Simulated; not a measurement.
Records of electronic-structure calculations.

```cif
data_vo2
_symmetry_space_group_name_H-M 'P 1'
_symmetry_Int_Tables_number 1
_cell_length_a 2.8690
_cell_length_b 2.8690
_cell_length_c 34.3055
_cell_angle_alpha 90.000
_cell_angle_beta 90.000
_cell_angle_gamma 120.000
_cell_volume 244.54
loop_
_atom_site_label
_atom_site_type_symbol
_atom_site_fract_x
_atom_site_fract_y
_atom_site_fract_z
_atom_site_occupancy
O1 O 0.66667 0.33333 0.47077 1
V2 V 0.00000 0.00000 0.50000 1
O3 O 0.33333 0.66667 0.52923 1
_calc_subject 'The 1T-VO2 monolayer between two gates'
_calc_method 'plane-wave DFT, PBE-D3(BJ), built-in PAW (and 1 further level or step)'
_calc_program 'unnamed code'
_calc_settings_of_one_run 'cutoff 420 eV, 54×54×1 k-mesh, Fermi-Dirac occupations, smearing width 0.02585 eV, collinear spin, 1 layers, stack 1T-VO2 monolayer, gates two, alike, added electrons 0, PAW set soft 2, distance from the layer to a gate 5 Å, starting moments -0.01 0.78 -0.01 μB'
_calc_cost '10 runs, 17 min in all on 4 threads of Arm Neoverse V1, shared host (the runs of this entry)'
_calc_notes 'The run is spin-polarised, with a total moment of 1.00 μB a cell (absolute 1.09). The program’s warnings: xc potential rough in thin density.'
_calc_gap_with_uncharged_gates 'none'
_calc_gate_voltage_at_6x1e13_holes_per_cm2 '-2.42 V'
_calc_gate_voltage_at_6x1e13_electrons_per_cm2 '+2.41 V'
_calc_total_capacitance_near_4x1e13_holes_per_cm2 '3.96 µF/cm²'
```

[Logs are printed without paths, hosts, clocks, repeated set-up lines and the standing remarks that a program may print on its own settings, such as how far it seeks lower states.]

[Hosts, paths, dates, database ids (printed as entryN), source tags and the programs' standing remarks are cut or masked in the printed files.]

[Maps of the electrostatic potential energy from the program leave out the sawtooth potential of an applied field or a dipole correction, so their vacuum need not be flat; planar profiles and work functions include it.]
